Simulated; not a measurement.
# From PBE to G0W0: WS2/WS2 (multilayer of trigonal-prismatic sheets)

How far does one-shot GW move the PBE gap of WS2/WS2 (multilayer of trigonal-prismatic sheets)?

Calculated with an electronic-structure code; PBE, then G0W0 on it, plane waves, PAW.

This is a report of a sequence of runs, with most program output left out.

### Step 1. Set-up

The cell holds 6 atoms: 2 W and 4 S. Cell: a = 3.185 Å, b = 3.185 Å, c = 45.800 Å, α = 90.0°, β = 90.0°, γ = 120.0°. Regions: layer 1 (WS2), 3 atoms (1 W and 2 S); layer 2 (WS2), 3 atoms (1 W and 2 S). Vacuum lies along c.

The start is a generated structure, not a measured one. In the band run's own cell and settings the largest force is 0.12 eV/Å. Spin-orbit coupling is left out unless a step names it. The default PAW set here is soft_2. Its files were made with PBE. The Coulomb interaction is cut off across the vacuum.

### Step 2. Relaxation

The structure is relaxed first.

This step: DFT, PBE-D3(BJ), plane waves, PAW.

input.yaml reads:

```yaml
crystal:
  lattice:
    - [3.185, 0.0, 0.0]
    - [-1.5925, 2.7582909111, 0.0]
    - [0.0, 0.0, 45.8]
  atoms:
    - { symbol: W, position: [0.3333333333, 0.6666666667, 0.4329694323] }
    - { symbol: S, position: [0.6666666667, 0.3333333333, 0.4672489083] }
    - { symbol: S, position: [0.6666666667, 0.3333333333, 0.3986899563] }
    - { symbol: W, position: [0.6666666667, 0.3333333333, 0.5670305677] }
    - { symbol: S, position: [0.3333333333, 0.6666666667, 0.6013100437] }
    - { symbol: S, position: [0.3333333333, 0.6666666667, 0.5327510917] }
  periodic: [true, true, false]
kpoints:
  mp_grid: { grid: [9, 9, 1] }
hamiltonian:
  xc: pbe
  dispersion: d3bj
scf:
  occupations: { method: fermi_dirac, width: 0.02 }
relax:
  f_tol: 0.01
  max_steps: 100
  cell: {}
output:
  write_density: true
  write_potential: true
  elf: true
  volumetric_format: npy
```

Run with:

```sh
dft run input.yaml --threads 3 --pin off --max-ram 92160MiB --backend cuda --events-out ev --progress --plain --runs-dir out --devices 1 --max-vram 13GiB
```

Run time: 19 s. Hardware: 1 × NVIDIA H100 80GB HBM3 (shared by 6 runs) with 3 threads of AMD EPYC 7R13 (Zen 3), shared host; peak memory 1 GiB.

Step by step:

```csv
step,energy less that of the first step (eV),largest force component (eV/Å),volume (Å³)
1,0.0000,0.0746,402.36
2,0.0100,0.2669,389.06
3,-0.0165,0.0500,394.72
4,-0.0148,0.1764,395.13
5,-0.0175,0.0126,395.10
6,-0.0177,0.0004,395.29
7*,-0.0173,0.0005,395.29
```

Relaxation steps marked * repeat the geometry before them on a plane-wave basis chosen anew for their cell, so energy and pressure can jump there. Relaxation steps 2, 4 were tried and not accepted.

The run keeps the 12 symmetry operations that it works with, so distortions that break them were not tested.

```csv
cell as run,before,after,change
a (Å),3.185,3.157,-0.9 %
b (Å),3.185,3.157,-0.9 %
```

The atoms that moved most (Å, along periodic axes as changes of fractional coordinates times the final cell, across vacuum about the mean position):

```csv
atom,dx,dy,dz,length
S2,0.000,0.000,0.033,0.033
S6,0.000,0.000,-0.033,0.033
W1,0.000,0.000,0.029,0.029
W4,0.000,0.000,-0.029,0.029
S5,0.000,0.000,-0.022,0.022
S3,0.000,0.000,0.022,0.022
```

Final coordinates:

```xyz
6
Lattice="3.1569 0.0000 0.0000 -1.5784 2.7340 0.0000 0.0000 0.0000 45.8000" Properties=species:S:1:pos:R:3
W     0.0000    1.8226   19.8586
S     1.5784    0.9113   21.4332
S     1.5784    0.9113   18.2821
W     1.5784    0.9113   25.9414
S     0.0000    1.8226   27.5179
S     0.0000    1.8226   24.3668
```

The program's warnings for this run: band table not solved further.

### Step 3. Bands along the symmetry lines

Levels along a band path and on the mesh show where this functional puts the band edges.

This step: DFT, PBE, plane waves, PAW.

The cell differs from the one that the last finished run ended in (c 45.800 → 41.700 Å).

input.yaml reads:

```yaml
crystal:
  lattice:
    - [3.1568945706, 0.0, 0.0]
    - [-1.5784472853, 2.7339508952, 0.0]
    - [0.0, 0.0, 41.7]
  atoms:
    - { symbol: W, position: [0.3333333333, 0.6666666667, 0.4270641574] }
    - { symbol: S, position: [0.6666666667, 0.3333333333, 0.4648241863] }
    - { symbol: S, position: [0.6666666667, 0.3333333333, 0.3892596599] }
    - { symbol: W, position: [0.6666666667, 0.3333333333, 0.5729358426] }
    - { symbol: S, position: [0.3333333333, 0.6666666667, 0.6107403401] }
    - { symbol: S, position: [0.3333333333, 0.6666666667, 0.5351758137] }
  periodic: [true, true, false]
kpoints:
  mp_grid: { grid: [9, 9, 1] }
  band_path:
    path:
      - [0, 0, 0]
      - [0.5, 0, 0]
      - [0.3333333333333, 0.3333333333333, 0]
      - [0, 0, 0]
    npoints: 10
hamiltonian:
  xc: pbe
scf:
  occupations: { method: fermi_dirac, width: 0.02 }
  n_extra_bands: 6
output:
  eigenvalues: true
  forces: true
  stress: true
  write_density: true
  write_potential: true
  elf: true
  volumetric_format: npy
```

It took 9.2 s on 1 × NVIDIA H100 80GB HBM3 (shared by 6 runs) with 3 threads; peak memory 1 GiB.

This step gave:

- filled bands: 26
- gap: 1.353 eV
- valence top at: Γ
- conduction bottom at: k = (0.167, 0.167, 0.000)
- least direct gap: 1.879 eV
- cell height: 41.7 Å
- thickness between outer atoms: 9.236 Å
- ionisation potential (top face): 5.267 eV
- electron affinity (top face): 3.914 eV

Over mesh and path the gap is 1.353 eV, from k = Γ to k = (0.167, 0.167, 0.000). The least direct gap found is 1.879 eV, at k = (0.333, 0.333, 0.000). On the 9×9×1 mesh alone the same run gives 1.450 eV, so that mesh misses an edge of PBE: 1.450 − 1.353 = +0.097 eV.

Electronic bands along the path, in eV, zero at the top of the highest nominally filled band:

```csv
point,band 23,band 24,band 25,band 26,band 27,band 28,band 29,band 30
Γ,-1.98,-1.98,-0.75,0.00,2.50,2.50,2.52,2.52
halfway,-2.30,-1.91,-1.37,-1.29,1.70,2.09,2.15,2.22
M,-1.71,-1.58,-1.44,-1.34,2.52,2.55,2.87,3.04
halfway,-2.75,-2.51,-0.94,-0.79,2.18,2.23,3.00,3.21
K,-2.82,-2.82,-0.49,-0.37,1.51,1.51,2.50,3.17
halfway,-1.86,-1.75,-1.32,-1.30,1.35,1.81,2.33,2.51
Γ,-1.98,-1.98,-0.75,0.00,2.50,2.50,2.52,2.52
```

Electrostatic potential energy in the ca plane at fractional y = 0.333, with atoms of S and W within 0.2 Å of it. With pseudopotentials it is smooth inside the atoms' cores, unlike the true potential.

Ten even steps from '0' (-48 eV) to '9' (0 eV), each cell a mean:
```
99999999999999999975467878864479999998852136
99999999999999999841116888721137999998610002
99999999999999999722305888612227999998600001
99999999999999999841126888721137999998720003
99999999999999999986567777875579999988863246
99999999999999999999887656788999999877887788
99999999999999999999987545789999999877888888
99999999999999999998887656788899999887887778
```
Columns run along c (16.0 Å, from fractional 0.22 to 0.60 of the cell; values clipped at the 3rd and 97th percentile), rows up along a (3.2 Å). Atoms in or near the plane, at fractional coordinates: S at (0.46, 0.67), S at (0.39, 0.67), W at (0.57, 0.67).

ELF in the ca plane at fractional y = 0.333, with atoms of S and W within 0.2 Å of it. It is the smooth field of the valence electrons, not physical close to the nuclei.

Ten even steps from '0' (0.00) to '9' (0.94), each cell a mean:
```
00000000000000146898886322588887301355324542
00000000000001368996467423774599600122256564
00000000000001479994047423650289710012264156
00000000000001368997577423775699600123256664
00000000000000136888886322588887202456424532
00000000000000001234542232245432015777642224
00000000000000000001221243112100026887753345
00000000000000001345653222246542014777632224
```
Columns run along c (16.0 Å, from fractional 0.22 to 0.60 of the cell), rows up along a (3.2 Å). Atoms in or near the plane, at fractional coordinates: S at (0.46, 0.67), S at (0.39, 0.67), W at (0.57, 0.67).

### Step 4. G0W0 on the 9×9×1 mesh

G0W0 replaces the xc potential by a self-energy built once from the orbitals of the start. Levels are corrected in the window of bands that the input names, at points of the mesh.

This step: G0W0 on PBE, plane waves, PAW.

input.yaml, the sections that differ from step 3:

```yaml
kpoints:
  mp_grid: { grid: [9, 9, 1] }
scf:
  occupations: { method: fixed }
  convergence: { dr2_threshold: 1.0e-10 }
gw:
  n_empty_bands: 478
  ecut_chi: 70.0
  qp_bands: [v2, c2]
  qp_kpoints: band_edges
  screening: { model: contour_deformation }
# crystal, hamiltonian: as in step 3
# output: removed
```

The job ended after 60 s (1 × NVIDIA H100 80GB HBM3 (shared by 6 runs) with 3 threads; peak memory 2.4 GiB).

This step gave:

```
bands summed                                    : 504
plane waves in the screening matrix             : 477
q-points in the mesh                            : 81
G0W0 gap over the corrected points              : 2.041 eV
k of the valence top                            : 0, 0, 0
k of the conduction bottom                      : 0.1111, 0.2222, 0
starting gap on the mesh                        : 1.450 eV
Z at the valence top                            : 0.7503
Z at the conduction bottom                      : 0.7556
least direct G0W0 gap over the corrected points : 2.543 eV
```

Over 9 of 12 irreducible mesh points the G0W0 gap is 2.041 eV, from k = Γ to k = (0.111, 0.222, 0.000). The PBE gap of this run on the mesh is 1.450 eV. The two states that bound the G0W0 gap lie that far apart at the start, so the correction of the gap is 2.041 − 1.450 = +0.591 eV.

Labels follow the order of the start: v1 is the top filled band, c1 the lowest empty one; levels that stay degenerate share a row, the window can cut a multiplet, doubted levels are not marked in this list, bands outside the window were not corrected, and the list may be a part of the corrected levels. The levels before and after the correction (eV, zero at the valence-band top of each column):

```csv
,conduction bottom,valence top
Kohn-Sham,1.45,0.00
G0W0,2.04,0.00
```

```csv
,level,occupation,energy (eV)
Kohn-Sham,Γ v2,2,-0.749
Kohn-Sham,Γ v1,2,0.000
Kohn-Sham,Γ c1-c2,0,2.498
Kohn-Sham,(0.111 0.222 0) v2,2,-1.379
Kohn-Sham,(0.111 0.222 0) v1,2,-1.335
Kohn-Sham,(0.111 0.222 0) c1,0,1.450
Kohn-Sham,(0.111 0.222 0) c2,0,1.879
G0W0,Γ v2,2,-0.850
G0W0,Γ v1,2,0.000
G0W0,Γ c1-c2,0,3.244
G0W0,(0.111 0.222 0) v2,2,-1.441
G0W0,(0.111 0.222 0) v1,2,-1.394
G0W0,(0.111 0.222 0) c1,0,2.041
G0W0,(0.111 0.222 0) c2,0,2.532
```

The parts of the quasiparticle energy for the two states that bound the G0W0 gap, in eV on the run's own scale (QP = start + Σx + Σc − Vxc, with Σc at the quasiparticle energy):

```csv
edge,k,band,start,Σx,Σc,Vxc,Z,QP
valence top,Γ,26,−5.267,−19.116,0.773,−18.268,0.750,−5.341
conduction bottom,"(0.111, 0.222, 0.000)",27,−3.817,−13.298,−3.519,−17.334,0.756,−3.300
```

### Step 5. Spin-orbit coupling in PBE

This run has two-component orbitals with spin-orbit coupling.

This step: DFT, PBE with spin-orbit coupling, plane waves, PAW.

input.yaml, the sections that differ from step 4:

```yaml
kpoints:
  mp_grid: { grid: [9, 9, 1] }
  band_path:
    path:
      - [0.0, 0.0, 0.0]
      - [0.5, 0.0, 0.0]
      - [0.3333333333, 0.3333333333, 0.0]
      - [0.1666666667, 0.1666666667, 0.0]
    npoints: 1
scf:
  occupations: { method: fixed }
  n_extra_bands: 12
magnetization:
  noncollinear: true
  spin_orbit: true
output:
  eigenvalues: true
  forces: true
  stress: true
# crystal, hamiltonian: as in step 4
# gw: removed
```

Wall time 16 s (1 × NVIDIA H100 80GB HBM3 (shared by 6 runs) with 3 threads); peak memory 1.1 GiB; 15 s of CPU time.

This step gave:

```
gap                             : 1.290 eV
valence top at                  : Γ
conduction bottom at            : k = (0.167, 0.167, 0.000)
least direct gap                : 1.669 eV
cell height                     : 41.7 Å
thickness between outer atoms   : 9.236 Å
ionisation potential (top face) : 5.247 eV
electron affinity (top face)    : 3.957 eV
```

Over mesh and listed points the gap is 1.290 eV, from k = Γ to k = (0.167, 0.167, 0.000). The least direct gap found is 1.669 eV, at k = (0.333, 0.333, 0.000). On the 9×9×1 mesh alone the same run gives 1.385 eV, so that mesh misses an edge of PBE+SOC: 1.385 − 1.290 = +0.095 eV. PBE+SOC against PBE: 1.290 − 1.353 = −0.063 eV, with the same mesh, set of files (read in its fully relativistic form for the spin-orbit run) and cutoff, and both edges at the same k points. The spin-orbit run sees mesh and listed points alone, so its gap is an upper bound: the coupling can move an edge off these points, and the change over the zone, its sign included where it is small, is not known.

### Step 6. The runs together

Each gap is the least one over the points named; times are wall times on shared hosts, not benchmarks. A G0W0 time includes the run's own self-consistent start. Runs with listed points see these and the mesh alone, so an edge that moves elsewhere is missed. Rows marked * are further runs, not shown as steps, whose inputs differ from the G0W0 step on the same start in the columns given; solver thresholds can differ too.

```csv
level,mesh,"files, cutoff","bands summed, screening",points,gap (eV),valence top,conduction bottom,least direct gap (eV),time
PBE,9×9×1,"soft_2 PAW, 420 eV",-,mesh and path,1.353,Γ,"(0.167, 0.167, 0.000)",1.879,9.2 s
PBE+SOC,9×9×1,"soft_2 PAW, 420 eV",-,mesh and listed points,1.290,Γ,"(0.167, 0.167, 0.000)",1.669,16 s
G0W0@PBE*,9×9×1,"soft_2 PAW, 420 eV","217, 38 eV",9 of 12 irreducible mesh points,2.001,Γ,"(0.111, 0.222, 0.000)",2.569,53 s
G0W0@PBE,9×9×1,"soft_2 PAW, 420 eV","504, 70 eV",9 of 12 irreducible mesh points,2.041,Γ,"(0.111, 0.222, 0.000)",2.543,60 s
```

### Step 7. Results

```yaml
pbe_gap_over_mesh_and_path: 1.353 eV, from k = Γ to k = (0.167, 0.167, 0.000)
g0w0_pbe_gap_over_9_of_12_irreducible_mesh_points: 2.041 eV, from k = Γ to k = (0.111, 0.222, 0.000)
pbe_soc_gap_over_mesh_and_listed_points: 1.290 eV
gw_settings: 9×9×1 mesh, 478 empty bands, screening to 70 eV
known_limits: finite bands, screening cutoff and k mesh; no spin-orbit coupling in G0W0; screening cutoff under 40 eV in some runs
```

**Reading.** Over 9 of 12 irreducible mesh points the G0W0 gap is 2.041 eV, from k = Γ to k = (0.111, 0.222, 0.000). The PBE gap of this run on the mesh is 1.450 eV. The two states that bound the G0W0 gap lie that far apart at the start, so the correction of the gap is 2.041 − 1.450 = +0.591 eV. The valence state moves by −5.341 − (−5.267) = −0.074 eV and the conduction state by −3.300 − (−3.817) = +0.517 eV, on the run's own scale; with 217 bands the edge states move by +0.265 and +0.815 eV, so the split between the edges depends on the bands and cutoff. Over mesh and path, PBE puts the conduction bottom at k = (0.167, 0.167, 0.000), where no G0W0 correction was computed. The G0W0 gap over the whole zone is therefore not known from this run; at its settings it can only be equal to or under the 2.041 eV found, and no correction is carried over from another point. For the start itself the gap is 1.353 eV over mesh and path and 1.450 eV on the mesh of the G0W0 run. From 217 bands and 38 eV to 504 bands and 70 eV the gap moves by 2.041 − 2.001 = +0.040 eV; bands and screening cutoff rise together, so their parts are not told apart. Two runs can't test a law of convergence, so the limit is not known. PBE+SOC against PBE: 1.290 − 1.353 = −0.063 eV, with the same mesh, set of files (read in its fully relativistic form for the spin-orbit run) and cutoff, and both edges at the same k points. The spin-orbit run sees mesh and listed points alone, so its gap is an upper bound: the coupling can move an edge off these points, and the change over the zone, its sign included where it is small, is not known. What spin-orbit coupling does to the G0W0 levels was not computed, so no sum with the G0W0 gap is formed. The G0W0 runs are scalar-relativistic. No pair of G0W0 runs that differ in the mesh alone is shown (9×9×1 is a supercell whose nearest images lie 28 Å apart), so the error from the mesh is not known here. G0W0 is shown with one set of atomic data (soft_2 PAW), so the error from the files is not known here. A screening cutoff under 40 eV is crude: G0W0@PBE with 217 bands at 38 eV.

[Paths, hosts, dates, memory and timing lines, banners, echoed tables and standing remarks are left out of the program output.]

[Logs are printed without paths, hosts, clocks, repeated set-up lines and the standing remarks that a program may print on its own settings, such as how far it seeks lower states.]

[Runs of the session that timed out or met a known fault of the program may be left out.]

[Cells called generated may have been cut or substituted from an entry of the Crystallography Open Database or the Materials Project.]

[Hosts, paths, dates, database ids (printed as entryN), source tags and the programs' standing remarks are cut or masked in the printed files.]
